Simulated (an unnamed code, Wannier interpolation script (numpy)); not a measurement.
# Spin Hall response of 2H PtSSe monolayer, part 2 of 2

How well does 2H PtSSe monolayer turn a charge current into a spin current?

unnamed code; PBE, plane waves, spinors with spin–orbit coupling; Wannier interpolation.

So far. Step 5 (Topological invariants): The Z₂ index is 0: no edge states are protected by time reversal. But these bands overlap the next ones in energy by 0.52 eV, so the system conducts: the index belongs to the lowest 40 bands, and no quantised response follows. Step 6 (Overlaps and projections): The run wrote the overlaps, projections and energies for the next step.

## Step 7: Sums over the zone

Level of this step: Wannier interpolation of PBE plane-wave DFT on spinors with spin-orbit coupling, norm-conserving fully relativistic potentials; rigid bands, intrinsic parts (Wannier interpolation script (numpy)).

Now the model is summed over the zone. Several meshes show the convergence; the finer ones use the symmetry of the state to skip equivalent points.

A script picks the subspace from the projections, lowers the spread by a short descent, and takes spin and orbital operators from the orthonormalised projections. Pairs of states closer than 0.02 eV are damped in the spin and orbital sums (the key broadening serves the optics alone). Meshes are rounded to multiples of the Wannier mesh, and the results are averaged over the point group, which imposes its zeros and equalities. The tops of the windows are set anew from the energies on the Wannier mesh. The cell holds 16.2 Å along the normal, vacuum included. Logs give S/cm of that cell; tables and results give the sheet's conductance, and components with a current or field along the normal have no meaning.

Contents of berry.in:

```
seed = w
model = projections
fermi_energy = 0.88808
temperature = 100
threads = 4
electrons = 22
meshes = 55 55 1  115 115 1  170 170 1
reduce_mesh = true
outer_window = -14.47 10.72
frozen_window = -14.47 3.47
subspace_iterations = 15
spread_steps = 150
start = atomic
broadening = 0.1
plane = -0.5 -0.5 -0.0  1 0 0  0 1 0
plane_points = 61
node_window = 0.2
node_mesh = 14
bands_file = bands.tsv
path = 0 0 0  0.5 -0 0  0.33333333 0.33333333 0  0 0 0
check_window = 1.5
```

Launch:

```bash
python berry.py berry.in
```

What it wrote:

```text
Wannier interpolation of Berry-phase quantities

 bands 64, functions 28, k-points 25 (5 5 1), neighbours 8
 states in the outer window: 44 to 45; frozen: 26 to 26
 subspace: Omega_I = 32.1867 A^2 after 15 iterations; least singular value of the projections 4.37e-01; spread descent 150 steps; share on the trial orbitals 0.9904
 total spread 38.0213 A^2
   n      centre (A)                     spread (A^2)
   1   -0.0006    0.0186    8.1128     2.9989
   2    0.0005    0.0188    8.1129     3.0016
   3   -0.0011    0.0009    8.2229     1.0215
   4    0.0006    0.0008    8.2228     1.0212
   5    0.0005   -0.0056    8.1910     1.0400
   6   -0.0003   -0.0056    8.1910     1.0399
[...]
sums are averaged over 12 operations of the point group (6 with time reversal)
 Fermi level of the model for 22 electrons at 100 K: 0.8975 eV (+9 meV from the typed one)

 bands on the path within 1.5 eV of the Fermi level: miss against the run's own, r.m.s. 10.8 meV, largest 34 meV (653 levels)
 model ready after 3 s

 anomalous Hall conductivity at the Fermi level (S/cm)
   mesh            T = 0: yz          zx          xy    |  T: yz          zx          xy       seconds   points summed
   55   55    1          0.0         0.0         0.0  |         0.0         0.0         0.0       1.0      3025
  115  115    1          0.0         0.0         0.0  |         0.0         0.0         0.0       0.5      1400
  170  170    1          0.0         0.0         0.0  |         0.0         0.0         0.0       0.9      2850
 mesh 55 55 1: spin Hall z:xy x:yz y:zx      60.6     -10.4       6.9; orbital     722.1    -168.2     239.0; Nernst   0.000   0.000   0.000
 mesh 115 115 1: spin Hall z:xy x:yz y:zx      58.3      -9.7       6.7; orbital     727.8    -167.8     242.4; Nernst   0.000   0.000   0.000
 mesh 170 170 1: spin Hall z:xy x:yz y:zx      58.8      -9.6       6.6; orbital     729.3    -167.8     240.6; Nernst   0.000   0.000   0.000
 largest part removed by the averaging on the shifted mesh 55 55 1 (noise of model and mesh): ahc 1, shc 13, ohc 32

 at the Fermi level, T = 100 K: states below 22.000, density of states 2.640 /eV a cell
[...]
plasma energies xx yy zz (eV):    2.157    2.157    0.000
[...]
spin Hall conductivity ((hbar/e) S/cm); rows current, columns field
   x      -137.4        0.0        0.0
             0.0      137.4       -9.6
             0.0       -6.6        0.0
   y         0.0      137.4        9.6
           137.4        0.0        0.0
             6.6        0.0        0.0
   z         0.0       58.8        0.0
           -58.8        0.0        0.0
             0.0        0.0        0.0
 orbital (atom-centred) Hall conductivity ((hbar/e) S/cm); rows current, columns field
   x        -4.0        0.0        0.0
             0.0        4.0     -167.8
             0.0     -240.6        0.0
   y         0.0        4.0      167.8
             4.0        0.0        0.0
           240.6        0.0        0.0
   z         0.0      729.3        0.0
          -729.3        0.0        0.0
             0.0        0.0        0.0
 Berry curvature dipole D_ab:   0.0000   0.0023   0.0000  -0.0023   0.0000   0.0000   0.0000   0.0000   0.0000

[...]
curvature map on 61 x 61 points: largest |Omega| x y z (A^2)        5.6        5.4      126.0

 touching points of neighbouring bands within 0.2 eV: 0 found (0 s; the search isn't exhaustive)
    k (fractional)              lower band  E-EF (eV)  Chern number

 done after 7 s
```

Wall time 7.7 s (4 threads of Arm Neoverse V2, shared host); peak memory 0.14 GiB.

The model follows the run's bands within 1.5 eV of the Fermi energy to 11 meV r.m.s. and 34 meV at worst, inside the 50 and 400 meV that were set as limits.

Wannier model against the run's bands. The electronic bands at the labelled points (eV, zero at the Fermi level of the self-consistent run; # counts the bands kept):

```tsv
point	#13	#14	#15	#16	#17	#18	#19	#20
Γ	0.27	0.27	0.38	0.38	0.75	0.75	0.78	0.78
0.53 of the way	-1.13	-0.91	-0.54	-0.49	-0.03	0.18	0.95	0.98
M	-2.16	-2.14	-1.59	-1.59	0.82	0.83	1.23	1.23
0.53 of the way	-2.66	-2.48	-1.44	-0.79	0.52	0.61	0.99	1.09
K	-2.98	-2.82	-1.30	-0.52	0.30	0.55	0.90	1.11
0.53 of the way	-1.11	-1.01	-0.73	-0.66	-0.16	-0.01	0.89	1.07
Γ	0.27	0.27	0.38	0.38	0.75	0.75	0.78	0.78
```

The same for DFT:

```tsv
point	#13	#14	#15	#16	#17	#18	#19	#20
Γ	0.27	0.27	0.38	0.38	0.75	0.75	0.78	0.78
M	-2.17	-2.17	-1.61	-1.61	0.83	0.83	1.26	1.26
K	-2.98	-2.82	-1.28	-0.49	0.29	0.55	0.89	1.10
Γ	0.27	0.27	0.38	0.38	0.75	0.75	0.78	0.78
```

On the meshes from coarse to fine the spin Hall component z:xy at 100 K reads 0.254, 0.244 and 0.246 (hbar/e) e²/h. The last step changes it by under 1 %, so at the Fermi energy the sum has settled for this model.

T = 100 K, mesh [170, 170, 1]. Spin Hall conductivity, z:xy against shift of the Fermi energy, zero at the neutral filling:

```tsv
shift of the Fermi energy (eV)	spin Hall conductivity, z:xy ((hbar/e) e²/h)
-1.50	-0.041
-1.40	0.117
-1.30	0.108
-1.20	0.281
-1.10	0.545
-1.00	0.746
-0.90	0.903
-0.80	1.03
-0.65	0.843
-0.55	0.469
-0.45	0.36
-0.35	0.169
-0.25	-0.005
-0.15	-0.22
-0.05	0.053
0.00	0.246
0.05	0.233
0.15	0.441
0.25	0.45
0.35	0.226
0.45	0.305
0.55	0.414
0.65	1.05
0.80	0.829
0.90	-0.106
1.00	0.234
1.10	0.343
1.20	0.102
1.30	-0.035
1.40	-0.035
1.50	-0.035
```

Sign(Ω) log10(1 + |Ω|/Å²), Ω along z of the filled states over k along [1.0, 0.0, 0.0] and k along [0.0, 1.0, 0.0].

Ten even steps from '0' (-0.84) to '9' (0.81), each cell a mean:
```
456666666666665433333344333334
345556555566665543333355433333
334454434454555543333456654333
334444345555435554333357776433
334565433323323565433346776543
334666652057202676654344555543
335546787740013587545543334433
334556767636652267675453333333
334655718814664138556465333333
344566697801644611778766443333
444556674413655554244766544444
555554332447644543675523445555
666665332022883553892212334566
666666544345268534581192443566
666666654323347743354242344566
666666665354314579963312454466
654444566543334796359853344566
654323356665434676676665444666
665322346666544566555466555666
666543346666654445556565555566
666665456676655433344444444556
566666656676665433333333333445
```
Columns: k along [1.0, 0.0, 0.0] from -0.5 to 0.5; rows upwards: k along [0.0, 1.0, 0.0] from -0.5 to 0.5.

## Step 8: By hand

The log gives 58.8 (ħ/e) × S/cm for a cell 16.21 Å high. A sheet's conductance is that value times the height: 58.8 S/cm × 16.21×10⁻⁸ cm = 0.953×10⁻⁵ S. One quantum is e²/h = 3.874×10⁻⁵ S, so the sheet carries 0.246 (ħ/e) × e²/h, whatever the vacuum.

## Step 9: Summary of results

| Quantity | Value |
| --- | --- |
| spin Hall conductivity z:xy (spin:current,field) at 100 K | 0.246 (hbar/e) e²/h |
| Wannier functions | 28, miss along the path 11 meV r.m.s. near the Fermi energy |
| direct gap above the lowest 40 bands | open |
| Z₂ index of the sheet | 0 |

What this shows: The spin Hall conductivity z:xy is 0.246 (hbar/e) e²/h. Within ±1.0 eV this spin Hall component is largest in size, about 1.1, with the Fermi energy shifted by 0.65 eV, and it changes sign in that range; away from zero shift the mesh wasn't checked. The largest component of the tensor is another one, x:xx with -0.575 on the last mesh and -0.576 on the one before. The Z₂ index is 0: no edge states are protected by time reversal. But these bands overlap the next ones in energy by 0.52 eV, so the system conducts: the index belongs to the lowest 40 bands, and no quantised response follows. The curvature on the map reaches about 126 Å². Only the intrinsic part is computed; wherever there are carriers, scattering adds side-jump and skew parts of either sign.

[Logs and program files are shortened in this print: banners, set-up blocks, solver, clock and traceback lines can be left out without a mark of their own.]

[Logs are printed without paths, hosts, clocks, repeated set-up lines and the standing remarks that a program may print on its own settings, such as how far it seeks lower states.]

[Hosts, paths, dates, database ids (printed as entryN), source tags and the programs' standing remarks are cut or masked in the printed files.]

[Where a cell is said to come from a database of computed structures, the database is the Materials Project.]

[Lattice constants of own cells that a recipe calls measured were typed without a cited source.]
